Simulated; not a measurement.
# Decaying states in the gap of YScIn2O6, part 2 of 3

A new crystal, YScIn2O6: structure, gap and complex bands. It is built by putting In for B in the YScB2O6 structure of space group R-3, with the volume rescaled by atomic radii. The parent structure comes from the Materials Project.

r2SCAN DFT, plane waves, PAW files (the session's first sound run).

So far. Step 2 (Cell and atoms at rest): The largest force component on a free atom ends at 0.0076 eV/Å.

The structure was built from a prototype and need not be the compound's stable phase.

## 3. Band edges

The energy window and the wavevectors of the next steps follow from the band edges, so these are searched first, off the mesh as well.

Contents of input.yaml:

```yaml
crystal:
  lattice:
    - [2.7541746478, 1.5901234743, 5.3041265622]
    - [-2.7541746478, 1.5901234743, 5.3041265622]
    - [0.0, -3.1802469486, 5.3041265621]
  atoms:
    - { symbol: "Y", position: [0.5, 0.5, 0.5] }
    - { symbol: Sc, position: [0.0, 0.0, 0.0] }
    - { symbol: In, position: [0.3028151308, 0.3028151308, 0.3028151308] }
    - { symbol: In, position: [0.6971848692, 0.6971848692, 0.6971848692] }
    - { symbol: O, position: [0.2789585372, 0.620008802, 0.8910934359] }
    - { symbol: O, position: [0.8910934359, 0.2789585372, 0.620008802] }
    - { symbol: O, position: [0.620008802, 0.8910934359, 0.2789585372] }
    - { symbol: O, position: [0.1089065641, 0.7210414628, 0.379991198] }
    - { symbol: O, position: [0.379991198, 0.1089065641, 0.7210414628] }
    - { symbol: O, position: [0.7210414628, 0.379991198, 0.1089065641] }
kpoints:
  mp_grid: { grid: [6, 6, 6] }
  band_path: { path: [VBM, CBM], npoints: 30 }
scf:
  occupations: { method: fixed }
hamiltonian:
  xc: r2scan
output:
  eigenvalues: true
  write_potential: true
  write_density: true
  volumetric_format: npy
```

Launch:

```bash
$ dft run input.yaml --threads 2 --pin off --max-ram 4096MiB --backend cpu --events-out ev --progress --plain --runs-dir out
```

Numbers of over 12 decimals in the logs are rounded to 6 here.

The log of the run:

```text
[...]
Crystal: 10 atoms, lattice volume = 139.376 Å³
Basis set: ecut = 500 eV, 3523 PW (Γ), exchange–correlation on 192×192×192 points (64 copies of the dense FFT grid, shifted against one another)
Bands: 52, of which v1, the nominal top of the filled ones, is band 42 counted from 1 (41 counted from 0)
Symmetry: 6 space group operations
[...]
k-points: 40 of 216
[...]
SCF iter   1: F=—  HF=-20647.286186 eV  |F-HF|=—  |Δ(HF+E_count)|=         —  Δρ=1.31e-2  dr2=2.45e-1  dr2_τ=4.05e-1  ethr=1.77e-3  ⟨swp⟩=5.0  Hψ=6651  notcnv=0  defer=301
[...]
SCF iter   8: F=-20647.455474 eV  HF=-20647.455474 eV  |F-HF|=9.75e-10  |Δ(HF+E_count)|=   2.71e-8  Δρ=2.05e-6  dr2=5.80e-9  dr2_τ=5.23e-10  ethr=1.19e-10  ⟨swp⟩=2.1  Hψ=4009  notcnv=0
SCF 1 converged in 8 iterations: F = -20647.455474 eV  dr2 = 5.80e-9
[...]
NSCF: frozen V_eff on 40 k-points
[...]
SCF converged after 8 iterations
Free energy (F): -20647.455474 eV
[...]
Internal energy: -20647.455474 eV  (E = F + TS)
E sigma→0 (E₀):  -20647.455474 eV
Fermi energy:    7.116487 eV
[...]
--- Band table (eV; the first three rows and the last of 40) ---
  k-point 0: bands = [... 38 lower, 6.9577, 6.9699, 6.9865, 6.9865, 10.5072, 12.9528, 12.9528, 13.0050, ... 6 higher]
  k-point 1: bands = [... 38 lower, 6.8070, 6.8860, 7.0410, 7.0881, 10.9669, 12.8715, 13.0097, 13.0533, ... 6 higher]
  k-point 2: bands = [... 38 lower, 6.7413, 6.7831, 6.9745, 7.0366, 11.8376, 12.7384, 13.0802, 13.1616, ... 6 higher]
  k-point 39: bands = [... 38 lower, 6.8404, 6.8404, 7.0673, 7.0673, 11.8834, 12.9384, 13.2337, 13.2337, ... 6 higher]
```

Wall time 65 s (2 threads of Intel Xeon Platinum 8259CL at 2.50GHz (Skylake/Cascade Lake), shared host); peak memory 1 GiB.

Reading the cycles: dr2 is the Hartree energy of the density residual (eV), the measure of convergence; HF is the Harris–Foulkes estimate of the energy, which meets the free energy F at convergence.

This step gave:

| Quantity | Value |
| --- | --- |
| Fermi energy | 7.116 eV |
| gap on the k-mesh | 3.391 eV |
| gap on path | 3.369 eV, by band count; negative where bands overlap |
| direct gap on path | 3.508 eV |
| edge places on path | 0, 0.3695 1/A along the path |

The electronic bands at the labelled points (eV, zero at the Fermi level (highest filled level under fixed occupations); # counts the bands kept):

| point | #15 | #16 | #17 | #18 | #19 | #20 | #21 | #22 |
| --- | --- | --- | --- | --- | --- | --- | --- | --- |
| VBM | -0.41 | -0.32 | -0.20 | 0.02 | 4.40 | 5.65 | 5.91 | 6.00 |
| halfway | -0.30 | -0.23 | -0.09 | -0.02 | 3.71 | 5.77 | 5.86 | 5.92 |
| CBM | -0.16 | -0.15 | -0.13 | -0.13 | 3.39 | 5.84 | 5.84 | 5.89 |

The searched edges give 3.37 eV, under the 3.39 eV of the mesh, which misses an edge.

## 4. Decaying states in the gap

This step: r2SCAN DFT, plane waves, PAW files; complex bands by layer matching along the plane's normal.

The same crystal is laid in a cell whose first two vectors span the (001) plane (indices of the standard conventional cell, whose axes can be ordered otherwise than in the bulk input). At fixed energy and wavevector in the plane the solver finds all kz, real and complex. A few wavevectors are listed, (0, 0), (-0.3177, -0.2135) and (0.5, 0) in units of the plane's reciprocal vectors; the slowest state needn't be among them.

Contents of input.yaml:

```yaml
crystal:
  lattice:
    - [5.508349296, 0.0, 0.0]
    - [2.754174648, 4.770370423, 0.0]
    - [2.754174648, -1.590123474, 5.304126562]
  atoms:
    - { symbol: "Y", position: [0.0, 0.5, 0.5] }
    - { symbol: Sc, position: [0.0, 0.0, 0.0] }
    - { symbol: In, position: [0.6056302616, 0.6971848692, 0.0915546076] }
    - { symbol: In, position: [0.3943697384, 0.3028151308, 0.9084453924] }
    - { symbol: O, position: [0.8989673392, 0.379991198, 0.2099392249] }
    - { symbol: O, position: [0.1700519731, 0.7210414628, 0.2099392249] }
    - { symbol: O, position: [0.5111022379, 0.1089065641, 0.2099392249] }
    - { symbol: O, position: [0.8299480269, 0.2789585372, 0.7900607751] }
    - { symbol: O, position: [0.4888977621, 0.8910934359, 0.7900607751] }
    - { symbol: O, position: [0.1010326608, 0.620008802, 0.7900607751] }
kpoints:
  mp_grid: { grid: [6, 6, 6] }
scf:
  occupations: { method: fixed }
hamiltonian:
  xc: r2scan
output:
  eigenvalues: true
  transmission:
    leads: [[0, 0]]
    kpoints: [[0.0, 0.0], [-0.3177, -0.2135], [0.5, 0.0]]
    e_range: [-1.0, 4.37]
    de: 0.09
```

The log of the run:

```text
[...]
Crystal: 10 atoms, lattice volume = 139.376 Å³
Basis set: ecut = 500 eV, 3523 PW (Γ), exchange–correlation on 180×180×192 points (64 copies of the dense FFT grid, shifted against one another)
Bands: 52, of which v1, the nominal top of the filled ones, is band 42 counted from 1 (41 counted from 0)
Symmetry: 6 space group operations
[...]
k-points: 40 of 216
[...]
SCF iter   1: F=—  HF=-20647.286194 eV  |F-HF|=—  |Δ(HF+E_count)|=         —  Δρ=1.31e-2  dr2=2.45e-1  dr2_τ=4.05e-1  ethr=1.77e-3  ⟨swp⟩=5.0  Hψ=6620  notcnv=0  defer=299
[...]
SCF iter   7: F=-20647.455474 eV  HF=-20647.455474 eV  |F-HF|=1.70e-9  |Δ(HF+E_count)|=   3.15e-7  Δρ=7.27e-6  dr2=9.38e-8  dr2_τ=8.08e-9  ethr=1.19e-10  ⟨swp⟩=10.4  Hψ=8712  notcnv=0
SCF 1 converged in 7 iterations: F = -20647.455474 eV  dr2 = 9.38e-8
[...]
transmission: 8 of 24 steps passed
transmission: 16 of 24 steps passed
transmission: 24 of 24 steps passed
SCF converged after 7 iterations
Free energy (F): -20647.455474 eV
[...]
Internal energy: -20647.455474 eV  (E = F + TS)
E sigma→0 (E₀):  -20647.455474 eV
Fermi energy:    7.116514 eV
[...]
--- Band table (eV; the first three rows and the last of 40) ---
  k-point 0: bands = [... 38 lower, 6.9578, 6.9699, 6.9865, 6.9865, 10.5072, 12.9530, 12.9530, 13.0052, ... 6 higher]
  k-point 1: bands = [... 38 lower, 6.8814, 6.8814, 7.0439, 7.0439, 10.8031, 13.0307, 13.0307, 13.0327, ... 6 higher]
  k-point 2: bands = [... 38 lower, 6.8407, 6.8407, 7.0702, 7.0702, 11.4467, 13.0813, 13.1708, 13.1708, ... 6 higher]
  k-point 39: bands = [... 38 lower, 6.5771, 6.8475, 6.8848, 6.9949, 12.5445, 12.5913, 13.1500, 13.1954, ... 6 higher]
--- Transmission ---
  basis      : 271 plane waves across, 8 finite elements along
  points     : 3, as listed
  energies   : 60 from -1.000000 to 4.310000 eV about the Fermi level, 0.090000 eV apart; the leads are filled to 1.695364 eV, and channels, transmission and decay are at 1.700000 eV
  crystal 0  : O6In2Sc1Y1, at the sites [0, 0], period 5.3041 Å: whole cells are its period
    offset         : up to 0.0000 Å between an atom of the period and one for which it stands
    channels       : 0.000000e0 a spin
    conductance    : none, the energies end too early or step too widely for 300 K: set another output.transmission.e_range or a lower de, or, where they end at an eighth of basis.ecutwfc, a higher one
    slowest decay  : 0.3230 /Å at (0.0000, 0.0000)
```

Wall time 89 s (2 threads); peak memory 1.4 GiB; 2.9 min of CPU time.

This step gave:

| Quantity | Value |
| --- | --- |
| Fermi energy | 7.117 eV |
| level to which the leads are filled | 1.695 eV from the Fermi level |
| decay constant at the filling level, zone centre | 0.3230 Å⁻¹ |
| decay constant at the filling level, slowest listed point | 0.323 Å⁻¹ |

K parallel (0, 0); values up to 1.5 1/Å, a degenerate pair printed once or twice; energies at which all values exceed this have no row. The Im kz of the slowest decaying states by energy, zero at the highest filled level on the SCF mesh:

| energy (eV) | decay 1 (Å⁻¹) | decay 2 (Å⁻¹) | decay 3 (Å⁻¹) | decay 4 (Å⁻¹) |
| --- | --- | --- | --- | --- |
| -1.00 | 0.275 | 0.539 | 1.38 | - |
| -0.82 | 0.356 | 0.509 | 1.37 | - |
| -0.55 | 0.427 | 0.434 | 1.35 | 1.49 |
| -0.37 | 0.306 | 0.473 | 1.34 | 1.48 |
| -0.19 | 0.134 | 0.276 | 0.505 | 1.33 |
| -0.01 | 0.131 | 0.221 | 0.234 | 0.533 |
| 0.08 | 0.166 | 0.258 | 0.363 | 0.546 |
| 0.26 | 0.214 | 0.313 | 0.488 | 0.569 |
| 0.53 | 0.261 | 0.373 | 0.594 | 0.599 |
| 0.71 | 0.283 | 0.403 | 0.617 | 0.644 |
| 0.89 | 0.299 | 0.428 | 0.633 | 0.685 |
| 1.16 | 0.315 | 0.458 | 0.656 | 0.735 |
| 1.34 | 0.321 | 0.475 | 0.669 | 0.763 |
| 1.52 | 0.324 | 0.489 | 0.682 | 0.787 |
| 1.79 | 0.322 | 0.506 | 0.700 | 0.820 |
| 1.97 | 0.316 | 0.516 | 0.711 | 0.839 |
| 2.15 | 0.308 | 0.523 | 0.722 | 0.857 |
| 2.42 | 0.288 | 0.532 | 0.738 | 0.882 |
| 2.60 | 0.269 | 0.536 | 0.748 | 0.897 |
| 2.78 | 0.244 | 0.538 | 0.759 | 0.911 |
| 3.05 | 0.191 | 0.539 | 0.776 | 0.933 |
| 3.23 | 0.135 | 0.538 | 0.788 | 0.948 |
| 3.50 | 0.535 | 0.809 | 0.965 | 0.973 |
| 3.68 | 0.530 | 0.824 | 0.934 | 0.995 |
| 3.86 | 0.524 | 0.820 | 0.920 | 1.02 |
| 4.13 | 0.512 | 0.791 | 0.920 | 0.970 |
| 4.31 | 0.501 | 0.768 | 0.919 | 0.922 |

K parallel (-0.3177, -0.2135); values up to 1.5 1/Å, a degenerate pair printed once or twice; energies at which all values exceed this have no row. Im kz of the slowest decaying states against energy, zero at the highest filled level on the SCF mesh:

| energy (eV) | decay 1 (Å⁻¹) | decay 2 (Å⁻¹) | decay 3 (Å⁻¹) | decay 4 (Å⁻¹) |
| --- | --- | --- | --- | --- |
| -1.00 | 0.0770 | 0.146 | 0.202 | 0.226 |
| -0.82 | 0.0276 | 0.172 | 0.215 | 0.235 |
| -0.55 | 0.0228 | 0.209 | 0.285 | 0.326 |
| -0.37 | 0.00989 | 0.0216 | 0.112 | 0.117 |
| -0.19 | 0.0673 | 0.207 | 0.213 | 0.218 |
| -0.01 | 0.220 | 0.242 | 0.248 | 0.337 |
| 0.08 | 0.211 | 0.249 | 0.284 | 0.309 |
| 0.26 | 0.304 | 0.334 | 0.356 | 0.408 |
| 0.53 | 0.358 | 0.416 | 0.432 | 0.464 |
| 0.71 | 0.384 | 0.451 | 0.470 | 0.487 |
| 0.89 | 0.405 | 0.479 | 0.501 | 0.506 |
| 1.16 | 0.429 | 0.511 | 0.525 | 0.542 |
| 1.34 | 0.442 | 0.528 | 0.533 | 0.566 |
| 1.52 | 0.452 | 0.538 | 0.541 | 0.588 |
| 1.79 | 0.464 | 0.544 | 0.555 | 0.615 |
| 1.97 | 0.469 | 0.546 | 0.561 | 0.631 |
| 2.15 | 0.473 | 0.548 | 0.565 | 0.643 |
| 2.42 | 0.476 | 0.549 | 0.567 | 0.660 |
| 2.60 | 0.476 | 0.549 | 0.564 | 0.668 |
| 2.78 | 0.475 | 0.547 | 0.559 | 0.670 |
| 3.05 | 0.472 | 0.544 | 0.545 | 0.670 |
| 3.23 | 0.468 | 0.528 | 0.543 | 0.668 |
| 3.50 | 0.431 | 0.523 | 0.542 | 0.663 |
| 3.68 | 0.384 | 0.531 | 0.541 | 0.658 |
| 3.86 | 0.333 | 0.534 | 0.541 | 0.652 |
| 4.13 | 0.237 | 0.532 | 0.538 | 0.639 |
| 4.31 | 0.138 | 0.527 | 0.534 | 0.629 |

K parallel (0.5, 0); values up to 1.5 1/Å, a degenerate pair printed once or twice; energies at which all values exceed this have no row. Im kz of the slowest decaying states against energy, zero at the highest filled level on the SCF mesh:

| energy (eV) | decay 1 (Å⁻¹) | decay 2 (Å⁻¹) | decay 3 (Å⁻¹) | decay 4 (Å⁻¹) |
| --- | --- | --- | --- | --- |
| -1.00 | 0.131 | 0.172 | 0.237 | 0.410 |
| -0.73 | 0.0786 | 0.0887 | 0.243 | 0.274 |
| -0.46 | 0.193 | 0.196 | 0.268 | 0.490 |
| -0.19 | 0.116 | 0.213 | 0.259 | 0.331 |
| -0.01 | 0.217 | 0.237 | 0.297 | 0.395 |
| 0.08 | 0.257 | 0.269 | 0.351 | 0.421 |
| 0.35 | 0.338 | 0.338 | 0.450 | 0.477 |
| 0.62 | 0.386 | 0.389 | 0.514 | 0.519 |
| 0.89 | 0.422 | 0.426 | 0.551 | 0.561 |
| 1.16 | 0.450 | 0.453 | 0.576 | 0.598 |
| 1.43 | 0.472 | 0.473 | 0.596 | 0.627 |
| 1.70 | 0.487 | 0.490 | 0.611 | 0.649 |
| 1.88 | 0.495 | 0.499 | 0.619 | 0.661 |
| 2.15 | 0.502 | 0.511 | 0.627 | 0.676 |
| 2.42 | 0.506 | 0.519 | 0.631 | 0.686 |
| 2.69 | 0.507 | 0.524 | 0.631 | 0.692 |
| 2.96 | 0.505 | 0.527 | 0.628 | 0.695 |
| 3.23 | 0.499 | 0.528 | 0.621 | 0.694 |
| 3.50 | 0.490 | 0.525 | 0.610 | 0.690 |
| 3.77 | 0.477 | 0.520 | 0.594 | 0.679 |
| 4.04 | 0.460 | 0.512 | 0.572 | 0.664 |
| 4.31 | 0.438 | 0.500 | 0.542 | 0.646 |

At the listed wavevectors the last open channel is at -0.01 eV and the next at +3.41 eV on the grid. At +1.70 eV, the grid energy nearest the filling level (the middle of the gap on the SCF mesh), the slowest state at the listed wavevectors decays with κ = 0.323 Å⁻¹, its amplitude falling by e over 3.1 Å. Through 1 nm of this crystal that state's transmission falls by exp(−2 × 0.323 Å⁻¹ × 10 Å) = 0.0016.

## 5. Band edges at another level, cutoff 420 eV

This step: PBEsol DFT, plane waves, PAW files.

The edges again with PBEsol, at the same atoms. Against that run the cutoff is 420 eV against 500.

Contents of input.yaml:

```yaml
crystal:
  lattice:
    - [2.7541746478, 1.5901234743, 5.3041265622]
    - [-2.7541746478, 1.5901234743, 5.3041265622]
    - [0.0, -3.1802469486, 5.3041265621]
  atoms:
    - { symbol: "Y", position: [0.5, 0.5, 0.5] }
    - { symbol: Sc, position: [0.0, 0.0, 0.0] }
    - { symbol: In, position: [0.3028151308, 0.3028151308, 0.3028151308] }
    - { symbol: In, position: [0.6971848692, 0.6971848692, 0.6971848692] }
    - { symbol: O, position: [0.2789585372, 0.620008802, 0.8910934359] }
    - { symbol: O, position: [0.8910934359, 0.2789585372, 0.620008802] }
    - { symbol: O, position: [0.620008802, 0.8910934359, 0.2789585372] }
    - { symbol: O, position: [0.1089065641, 0.7210414628, 0.379991198] }
    - { symbol: O, position: [0.379991198, 0.1089065641, 0.7210414628] }
    - { symbol: O, position: [0.7210414628, 0.379991198, 0.1089065641] }
kpoints:
  mp_grid: { grid: [6, 6, 6] }
  band_path: { path: [VBM, CBM], npoints: 30 }
scf:
  occupations: { method: fixed }
hamiltonian:
  xc: pbesol
output:
  eigenvalues: true
```

The log of the run:

```text
[...]
Crystal: 10 atoms, lattice volume = 139.376 Å³
Basis set: ecut = 420 eV, 2723 PW (Γ)
Bands: 52, of which v1, the nominal top of the filled ones, is band 42 counted from 1 (41 counted from 0)
Symmetry: 6 space group operations
[...]
k-points: 40 of 216
[...]
SCF iter   1: F=—  HF=-20332.508149 eV  |F-HF|=—  |Δ(HF+E_count)|=         —  Δρ=1.37e-2  dr2=2.09e-1  ethr=1.77e-3  ⟨swp⟩=5.0  Hψ=7319  notcnv=0  defer=288
[...]
SCF iter   7: F=-20332.454246 eV  HF=-20332.454246 eV  |F-HF|=9.71e-9  |Δ(HF+E_count)|=   2.36e-7  Δρ=3.48e-6  dr2=2.97e-8  ethr=1.19e-10  ⟨swp⟩=11.9  Hψ=6756  notcnv=0
SCF 1 converged in 7 iterations: F = -20332.454246 eV  dr2 = 2.97e-8
[...]
SCF converged after 7 iterations
Free energy (F): -20332.454246 eV
[...]
Internal energy: -20332.454246 eV  (E = F + TS)
E sigma→0 (E₀):  -20332.454246 eV
Fermi energy:    7.347377 eV
[...]
--- Band table (eV; the first three rows and the last of 40) ---
  k-point 0: bands = [... 38 lower, 7.1952, 7.2115, 7.2115, 7.2144, 10.1389, 12.5981, 12.5981, 12.6494, ... 6 higher]
  k-point 1: bands = [... 38 lower, 7.0337, 7.1275, 7.2716, 7.3209, 10.6109, 12.4962, 12.6620, 12.7019, ... 6 higher]
  k-point 2: bands = [... 38 lower, 6.9624, 7.0157, 7.2062, 7.2693, 11.4611, 12.3400, 12.7367, 12.8221, ... 6 higher]
  k-point 39: bands = [... 38 lower, 7.0741, 7.0741, 7.2954, 7.2954, 11.4632, 12.5213, 12.9006, 12.9006, ... 6 higher]
```

It took 29 s on 2 threads; peak memory 0.62 GiB; 57 s of CPU time.

Numbers from this step:

* free energy: -20332.4542 eV
* Fermi energy: 7.347 eV
* gap on the k-mesh: 2.791 eV
* gap on path: 2.768 eV, by band count; negative where bands overlap
* direct gap on path: 2.908 eV
* edge places on path: 0, 0.3578 1/A along the path

The electronic bands at the labelled points (eV, zero at the Fermi level (highest filled level under fixed occupations); # counts the bands kept):

| point | #15 | #16 | #17 | #18 | #19 | #20 | #21 | #22 |
| --- | --- | --- | --- | --- | --- | --- | --- | --- |
| VBM | -0.41 | -0.32 | -0.19 | 0.02 | 3.76 | 5.04 | 5.33 | 5.42 |
| halfway | -0.30 | -0.22 | -0.08 | -0.02 | 3.10 | 5.17 | 5.28 | 5.34 |
| CBM | -0.15 | -0.14 | -0.14 | -0.13 | 2.79 | 5.25 | 5.25 | 5.30 |

The searched edges give 2.77 eV, under the 2.79 eV of the mesh, which misses an edge.

For the gap on path, step 3 gave 3.37 eV; this run, with PBEsol and cutoff 420 eV, gives 2.77 eV.

[end of part 2 of 3]

[Logs are printed without paths, hosts, clocks, repeated set-up lines and the standing remarks that a program may print on its own settings, such as how far it seeks lower states.]

[Hosts, paths, dates, database ids (printed as entryN), source tags and the programs' standing remarks are cut or masked in the printed files.]

[New means built here by substitution; the compound itself may be known and measured.]
